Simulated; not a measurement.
# Mg2CuO2F (built on the sites of a database entry of Ba2CuClO2): relaxing the cell for a phonon run

Task: relax Mg2CuO2F (built on the sites of a database entry of Ba2CuClO2) tightly.

Main program and level: unnamed code; DFT PBEsol, scalar-relativistic, plane waves, PAW.

The structure was built from a prototype and need not be the compound's stable phase.

### 1. The starting structure

It takes space group R-3m (No. 166, trigonal). The conventional cell has a = 3.257 Å, b = 3.257 Å, c = 21.820 Å, α = 90.00°, β = 90.00°, γ = 120.00°. Nearest to Mg lie 3 O at 1.96 Å and 3 F at 2.54 Å. Nearest to Cu lie 2 O at 1.37 Å. Nearest to F lie 6 Mg at 2.54 Å. O has 1 Cu at 1.37 Å and 3 Mg at 1.96 Å nearest. Farther neighbours and most contacts between anions are not listed.

### 2. A coarse first look

A quick single point on a coarse mesh tells whether the cell has a gap and how far it is from rest, which sets the k mesh and smearing that follow.

File input.yaml:

```yaml
crystal:
  lattice:
    - [1.62828, 0.94009, 7.2733]
    - [-1.62828, 0.94009, 7.2733]
    - [0.0, -1.88018, 7.2733]
  atoms:
    - { symbol: Mg, position: [0.255, 0.255, 0.255] }
    - { symbol: Mg, position: [0.745, 0.745, 0.745] }
    - { symbol: Cu, position: [0.5, 0.5, 0.5] }
    - { symbol: F, position: [0.0, 0.0, 0.0] }
    - { symbol: O, position: [0.437, 0.437, 0.437] }
    - { symbol: O, position: [0.563, 0.563, 0.563] }
kpoints:
  mp_grid: { grid: [6, 6, 6] }
hamiltonian:
  xc: pbesol
scf:
  occupations: { method: gaussian, width: 0.1 }
output:
  forces: true
  stress: true
  eigenvalues: true
```

Run with:

```
$ dft run input.yaml --threads 8 --pin off --max-ram 14336MiB --backend cpu --events-out ev --progress --plain --runs-dir out
```

Numbers of over 12 decimals in the logs are rounded to 6 here.

Log:

```text
[...]
--- Band table (eV; the first three rows and the last of 32) ---
  k-point 0: bands = [... 25 lower, 6.2607, 6.2607, 9.3236, 9.3236, 10.8035, 13.3032, 15.6832, 18.4898]
  k-point 1: bands = [... 25 lower, 6.2508, 6.3857, 9.0692, 9.3008, 11.5768, 14.1100, 15.6121, 17.7609]
  k-point 2: bands = [... 25 lower, 6.6192, 7.1451, 8.7319, 9.2580, 13.2124, 13.7582, 15.4601, 16.4579]
  k-point 31: bands = [... 25 lower, 6.2609, 6.2609, 9.3401, 9.3401, 11.3032, 13.7566, 14.4205, 18.3992]
[key lines of the parts left out:]
SCF converged after 10 iterations
Free energy (F): -12331.641104 eV
Fermi energy:    10.077290 eV
P = ⅓ Tr σ = 66.3388 GPa (663.388 kbar)
```

The job ended after 0.74 s (8 threads of Arm Neoverse V2, shared host; peak memory 0.45 GiB).

Numbers from this step:

- pressure: 66.34 GPa
- gap on the k-mesh: 1.463 eV
- volume per atom: 11.13 Å³
- direct gap on mesh: 1.480 eV

The coarse mesh shows a gap of 1.46 eV and a pressure of 66.3 GPa.

### 3. Coarse relaxation

A rough relaxation comes first, because large forces or stress need no tight tolerances yet.

Changes to input.yaml since step 2:

```diff
@@ -13,3 +13,3 @@
 kpoints:
-  mp_grid: { grid: [6, 6, 6] }
+  mp_grid: { grid: [9, 9, 9] }
 hamiltonian:
@@ -22 +22,6 @@
   eigenvalues: true
+relax:
+  adjacent_minimum: "off"
+  f_tol: 0.05
+  max_steps: 80
+  cell: { stress_tol: 0.5 }
```

Log:

```text
[...]
Crystal: 6 atoms, lattice volume = 66.801 Å³
Basis set: ecut = 420 eV, 1333 PW (Γ), FFT grids on a1−a3, a2−a3, a3, exchange–correlation on 48×48×108 points (8 copies of the dense FFT grid, shifted against one another)
Bands: 35, of which v1, the nominal top of the filled ones, is band 29 counted from 1 (28 counted from 0)
Symmetry: 12 space group operations
[...]
- [-1.595388, 0.921097, 7.942962]
    - [0, -1.842195, 7.942962]
  atoms:
    - { symbol: Mg, position: [0.268889, 0.268889, 0.268889] }
    - { symbol: Mg, position: [0.731111, 0.731111, 0.731111] }
    - { symbol: Cu, position: [0.5, 0.5, 0.5] }
    - { symbol: F, position: [-3.4450822701140472e-19, -3.44508227011406e-19, -3.4450822701140593e-19] }
    - { symbol: O, position: [0.423254, 0.423254, 0.423254] }
    - { symbol: O, position: [0.576746, 0.576746, 0.576746] }
[key lines of the parts left out:]
SCF converged after 6 iterations
Free energy (F): -12340.504286 eV
Fermi energy:    8.687219 eV
P = ⅓ Tr σ = 0.0807 GPa (0.807 kbar)
```

Wall time 14 s (8 threads); peak memory 0.57 GiB; 98 s of CPU time.

Relaxation path:

```csv
step,energy less that of the first step (eV),largest force component (eV/Å),pressure (GPa),volume (Å³)
1,0.0000,28.6880,66.34,66.80
2,-6.5679,10.1740,26.25,66.63
3,-8.1451,4.8211,10.94,68.26
4,-8.7017,1.8424,3.81,68.96
5,-8.7677,0.4702,0.55,70.70
6,-8.8227,0.2286,0.12,69.99
7,-8.8297,0.0086,0.02,69.66
8*,-8.8608,0.0086,0.65,69.66
9,-8.8620,0.0192,0.08,70.03
10*,-8.8633,0.0195,0.08,70.03
```

Relaxation steps marked * repeat the geometry before them on a plane-wave basis chosen anew for their cell, so energy and pressure can jump there.

Forces are held to the 12 operations that the run works with; a distortion that breaks them can't arise in this run.

```
conventional cell, symmetrised  before   after  change
                         a (Å)   3.257   3.191  -2.0 %
                         b (Å)   3.257   3.191  -2.0 %
                         c (Å)  21.820  23.829  +9.2 %
              volume (Å³/atom)   11.13   11.67  +4.8 %
```

The atoms that moved most (Å, as changes of fractional coordinates times the final cell):

```
atom     dx     dy      dz  length
 Mg1  0.000  0.000   0.331   0.331
 Mg2  0.000  0.000  -0.331   0.331
  O5  0.000  0.000  -0.328   0.328
  O6  0.000  0.000   0.328   0.328
```

Final coordinates:

```cif
data_structure
_symmetry_space_group_name_H-M 'P 1'
_symmetry_Int_Tables_number 1
_cell_length_a 8.1538
_cell_length_b 8.1538
_cell_length_c 8.1538
_cell_angle_alpha 22.567
_cell_angle_beta 22.567
_cell_angle_gamma 22.567
_cell_volume 70.03
loop_
_atom_site_label
_atom_site_type_symbol
_atom_site_fract_x
_atom_site_fract_y
_atom_site_fract_z
_atom_site_occupancy
Mg1 Mg 0.26889 0.26889 0.26889 1
Mg2 Mg 0.73111 0.73111 0.73111 1
Cu3 Cu 0.50000 0.50000 0.50000 1
F4 F 0.00000 0.00000 0.00000 1
O5 O 0.42325 0.42325 0.42325 1
O6 O 0.57675 0.57675 0.57675 1
```

Numbers from this step:

* pressure: 0.08074 GPa
* gap on the k-mesh: 1.345 eV
* volume per atom: 11.67 Å³
* direct gap on mesh: 1.816 eV

In this step the volume went from 11.13 to 11.67 Å³/atom.

### 4. Bringing the structure to rest

Harmonic phonons are second derivatives at a point where the forces vanish, and they are wanted at zero stress, so atoms and cell are relaxed first.

File input.yaml:

```yaml
crystal:
  lattice:
    - [1.595387648, 0.921097488, 7.9429615962]
    - [-1.595387648, 0.921097488, 7.9429615962]
    - [0.0, -1.8421949761, 7.9429615962]
  atoms:
    - { symbol: Mg, position: [0.2688886883, 0.2688886883, 0.2688886883] }
    - { symbol: Mg, position: [0.7311113117, 0.7311113117, 0.7311113117] }
    - { symbol: Cu, position: [0.5, 0.5, 0.5] }
    - { symbol: F, position: [0.0, 0.0, 0.0] }
    - { symbol: O, position: [0.4232536301, 0.4232536301, 0.4232536301] }
    - { symbol: O, position: [0.5767463699, 0.5767463699, 0.5767463699] }
kpoints:
  mp_grid: { grid: [9, 9, 9] }
hamiltonian:
  xc: pbesol
scf:
  occupations: { method: gaussian, width: 0.02 }
output:
  forces: true
  stress: true
  eigenvalues: true
relax:
  adjacent_minimum: "off"
  f_tol: 0.005
  max_steps: 80
  cell: { stress_tol: 0.05 }
```

Log:

```text
[...]
Crystal: 6 atoms, lattice volume = 70.033 Å³
Basis set: ecut = 420 eV, 1383 PW (Γ), FFT grids on a1−a3, a2−a3, a3, exchange–correlation on 48×48×120 points (8 copies of the dense FFT grid, shifted against one another)
Bands: 35, of which v1, the nominal top of the filled ones, is band 29 counted from 1 (28 counted from 0)
[... 1 set-up line as in the run before ...]
[...]
k-points: 85 of 729
[...]
SCF iter   1: F=—  HF=-12340.552290 eV  |F-HF|=—  |Δ(HF+E_count)|=         —  Δρ=1.58e-2  dr2=1.69e-1  ethr=1.77e-3  ⟨swp⟩=6.2  Hψ=11783  notcnv=0
[...]
SCF iter   9: F=-12340.504286 eV  HF=-12340.504286 eV  |F-HF|=4.06e-9  |Δ(HF+E_count)|=   4.82e-8  Δρ=5.19e-6  dr2=2.07e-8  ethr=1.72e-10  ⟨swp⟩=8.7  Hψ=12048  notcnv=0
SCF 1 converged in 9 iterations: F = -12340.504286 eV  dr2 = 2.07e-8
[...]
relax step   1: F+E_penalty+E_count = -12340.50428588 eV  Δ(F+E_penalty+E_count) = +0.000e0 eV  max|allowed force component| = 1.951e-2 eV/Å  Δτ_max = 0.0000 Å  P = +0.080 GPa  Ω = 70.033 Å³  (9 SCF iters, dr2 threshold 1.00e-7 eV, accepted)
Crystal: 6 atoms, lattice volume = 70.049 Å³
[...]
SCF iter   5: F=-12340.504247 eV  HF=-12340.504247 eV  |F-HF|=1.14e-8  |Δ(HF+E_count)|=   5.04e-8  Δρ=4.67e-6  dr2=1.68e-8  ethr=1.13e-10  ⟨swp⟩=3.1  Hψ=10762  notcnv=0
SCF 2 converged in 5 iterations: F = -12340.504247 eV  dr2 = 1.68e-8
relax step   2: F+E_penalty+E_count = -12340.50424747 eV  Δ(F+E_penalty+E_count) = +3.841e-5 eV  max|allowed force component| = 1.100e-2 eV/Å  Δτ_max = 0.0005 Å  P = +0.045 GPa  Ω = 70.049 Å³  energy of the carried Pulay correction = -5.574e-5 eV  (5 SCF iters, dr2 threshold 6.53e-8 eV, accepted)
Crystal: 6 atoms, lattice volume = 70.070 Å³
[...]
SCF iter   6: F=-12340.504185 eV  HF=-12340.504185 eV  |F-HF|=1.35e-9  |Δ(HF+E_count)|=   6.86e-9  Δρ=2.10e-6  dr2=2.31e-9  ethr=4.36e-11  ⟨swp⟩=4.1  Hψ=10004  notcnv=0
SCF 3 converged in 6 iterations: F = -12340.504185 eV  dr2 = 2.31e-9
relax step   3: F+E_penalty+E_count = -12340.50418466 eV  Δ(F+E_penalty+E_count) = +6.281e-5 eV  max|allowed force component| = 2.978e-4 eV/Å  Δτ_max = 0.0004 Å  P = -0.002 GPa  Ω = 70.070 Å³  energy of the carried Pulay correction = -1.271e-4 eV  (6 SCF iters, dr2 threshold 2.53e-8 eV, accepted)
[...]
SCF iter   1: F=—  HF=-12340.504262 eV  |F-HF|=—  |Δ(HF+E_count)|=         —  Δρ=4.88e-6  dr2=5.22e-9  ethr=5.70e-8  ⟨swp⟩=4.0  Hψ=19860  notcnv=0
eigensolver tolerance schedule: the retry pair's looser diagonalisation over-reported the residual by 6332.43 of it (diagonalisation noise at 0.13 of the residual, at the tolerance the schedule requests for it); recorded, not acted on — ethr = c·dr2/N_el stays at c = 1.0e-1
[...]
SCF iter   2: F=—  HF=-12340.504282 eV  |F-HF|=—  |Δ(HF+E_count)|=   1.94e-5  Δρ=2.26e-6  dr2=1.27e-9  ethr=8.99e-12  ⟨swp⟩=3.1  Hψ=6887  notcnv=0
[...]
SCF iter   6: F=-12340.504282 eV  HF=-12340.504282 eV  |F-HF|=3.64e-12  |Δ(HF+E_count)|=  3.64e-12  Δρ=1.12e-7  dr2=1.30e-11  ethr=1.00e-12  ⟨swp⟩=4.0  Hψ=9807  notcnv=0
SCF 4 converged in 6 iterations: F = -12340.504282 eV  dr2 = 1.30e-11
relax step   4: F+E_penalty+E_count = -12340.50428160 eV  Δ(F+E_penalty+E_count) = -9.694e-5 eV  max|allowed force component| = 3.076e-4 eV/Å  Δτ_max = 0.0000 Å  P = +0.002 GPa  Ω = 70.070 Å³  stress off target by 9.69e-3 GPa  SCF on the basis re-selected at this cell (its energy is not comparable with the rows above)  (6 SCF iters)
[...]
SCF converged after 6 iterations
Free energy (F): -12340.504282 eV
[...]
Internal energy: -12340.504282 eV  (E = F + TS)
E sigma→0 (E₀):  -12340.504282 eV
Fermi energy:    8.667223 eV
[...]
--- Forces (eV/Å), atoms counted from 1 ---
  atom   1  Mg    -0.00000000    -0.00000000     0.00006945
  atom   2  Mg     0.00000000     0.00000000    -0.00006945
  atom   3  Cu    -0.00000000     0.00000000     0.00000000
  atom   4  F      0.00000000     0.00000000    -0.00000000
  atom   5  O     -0.00000000     0.00000000    -0.00030760
  atom   6  O      0.00000000    -0.00000000     0.00030760
  max |Σ_I F_I| component: 2.31e-18 eV/Å
--- Stress (GPa, compression-positive) ---
        0.007379       0.000000      -0.000000
        0.000000       0.007379       0.000000
       -0.000000       0.000000      -0.009690
  P = ⅓ Tr σ = 0.0017 GPa (0.017 kbar)
--- Band table (eV; the first three rows and the last of 85) ---
  k-point 0: bands = [... 25 lower, 6.6617, 6.6617, 7.5230, 7.5230, 9.3400, 12.6560, 12.7209, 15.9345, ... 2 higher]
  k-point 1: bands = [... 25 lower, 6.6369, 6.7159, 7.4708, 7.5169, 9.7112, 12.6562, 13.1677, 16.2007, ... 2 higher]
  k-point 2: bands = [... 25 lower, 6.6472, 6.8518, 7.3596, 7.5013, 10.5364, 12.6995, 14.1679, 16.6388, ... 2 higher]
  k-point 84: bands = [... 25 lower, 6.6374, 6.7158, 7.4595, 7.5264, 10.6848, 11.1586, 14.0323, 15.7520, ... 2 higher]
--- Relaxed structure (3 steps of the walk, 3 accepted, 1 SCFs on fresh bases) ---
[...]
cell:  # Å, volume = 70.0697 Å³
    - [1.595667, 0.921259, 7.944289]
    - [-1.595667, 0.921259, 7.944289]
    - [0, -1.842517, 7.944289]
  atoms:
    - { symbol: Mg, position: [0.268902, 0.268902, 0.268902] }
    - { symbol: Mg, position: [0.731098, 0.731098, 0.731098] }
    - { symbol: Cu, position: [0.500000, 0.500000, 0.5] }
    - { symbol: F, position: [0, 0, 0] }
    - { symbol: O, position: [0.423217, 0.423217, 0.423217] }
    - { symbol: O, position: [0.576783, 0.576783, 0.576783] }
```

The job ended after 5.2 s (8 threads; peak memory 0.57 GiB).

Little changed from the start: no atom moved by 0.005 Å and no cell edge by 0.1 %.

Numbers from this step:

* pressure: 0.001689 GPa
* gap on the k-mesh: 1.346 eV
* volume per atom: 11.68 Å³
* direct gap on mesh: 1.817 eV

In this step the volume went from 11.67 to 11.68 Å³/atom.

### 5. Tight relaxation

Phonons need a cell at rest on their own settings, so the relaxation is repeated with tight tolerances on forces and stress, using the mesh and the filling of the phonon run that follows.

File input.yaml:

```yaml
crystal:
  lattice:
    - [1.5956666644, 0.9212585782, 7.9442894354]
    - [-1.5956666644, 0.9212585782, 7.9442894354]
    - [0.0, -1.8425171565, 7.9442894354]
  atoms:
    - { symbol: Mg, position: [0.2689020258, 0.2689020258, 0.2689020258] }
    - { symbol: Mg, position: [0.7310979742, 0.7310979742, 0.7310979742] }
    - { symbol: Cu, position: [0.5, 0.5, 0.5] }
    - { symbol: F, position: [0.0, 0.0, 0.0] }
    - { symbol: O, position: [0.4232170508, 0.4232170508, 0.4232170508] }
    - { symbol: O, position: [0.5767829492, 0.5767829492, 0.5767829492] }
kpoints:
  mp_grid: { grid: [9, 9, 9] }
hamiltonian:
  xc: pbesol
scf:
  occupations: { method: fixed }
output:
  forces: true
  stress: true
  eigenvalues: true
relax:
  adjacent_minimum: "off"
  f_tol: 0.001
  max_steps: 60
  cell: { stress_tol: 0.01 }
```

Log:

```text
[...]
Crystal: 6 atoms, lattice volume = 70.070 Å³
Basis set: ecut = 420 eV, 1383 PW (Γ), FFT grids on a1−a3, a2−a3, a3, exchange–correlation on 48×48×120 points (8 copies of the dense FFT grid, shifted against one another)
Bands: 35, of which v1, the nominal top of the filled ones, is band 29 counted from 1 (28 counted from 0)
[... 1 set-up line as in the run before ...]
[...]
- [1.595667, 0.921259, 7.944289]
    - [-1.595667, 0.921259, 7.944289]
    - [0.0, -1.842517, 7.944289]
  atoms:
    - { symbol: Mg, position: [0.2689020258, 0.2689020258, 0.2689020258] }
    - { symbol: Mg, position: [0.731098, 0.731098, 0.7310979742] }
    - { symbol: Cu, position: [0.500000, 0.500000, 0.500000] }
    - { symbol: F, position: [0.0, 0.0, 0.0] }
    - { symbol: O, position: [0.4232170508, 0.4232170508, 0.423217] }
    - { symbol: O, position: [0.5767829492, 0.5767829492, 0.576783] }
[key lines of the parts left out:]
SCF converged after 9 iterations
Free energy (F): -12340.504282 eV
Fermi energy:    7.993639 eV
P = ⅓ Tr σ = 0.0017 GPa (0.017 kbar)
```

It took 3 s on 8 threads; peak memory 0.55 GiB.

Little changed from the start: no atom moved by 0.005 Å and no cell edge by 0.1 %.

This step gave:

```yaml
pressure: 0.001688 GPa
```

The largest force component left is 0.31 meV/Å and the pressure is 0.002 GPa, within the tolerances set. The cell now holds 11.68 Å³/atom.

### 6. What came out

```yaml
space_group_after_relaxation_within_0p01_a: R-3m
lattice_constant_a: 3.191 Å
lattice_constant_b: 3.191 Å
lattice_constant_c: 23.833 Å
volume_per_atom: 11.7 Å³
gap_on_the_k_mesh: 1.35 eV
```

**Reading.** The largest force component left is 0.31 meV/Å and the pressure is 0.002 GPa, within the tolerances set. The cell now holds 11.68 Å³/atom. The relaxation keeps the symmetry of its start, so it says nothing on stability against lower symmetry. The starting cell was built on a prototype and not taken from a measurement, so the phase need not exist.

[Logs are printed without paths, hosts, clocks, repeated set-up lines and the standing remarks that a program may print on its own settings, such as how far it seeks lower states.]

[Hosts, paths, dates, database ids (printed as entryN), source tags and the programs' standing remarks are cut or masked in the printed files.]
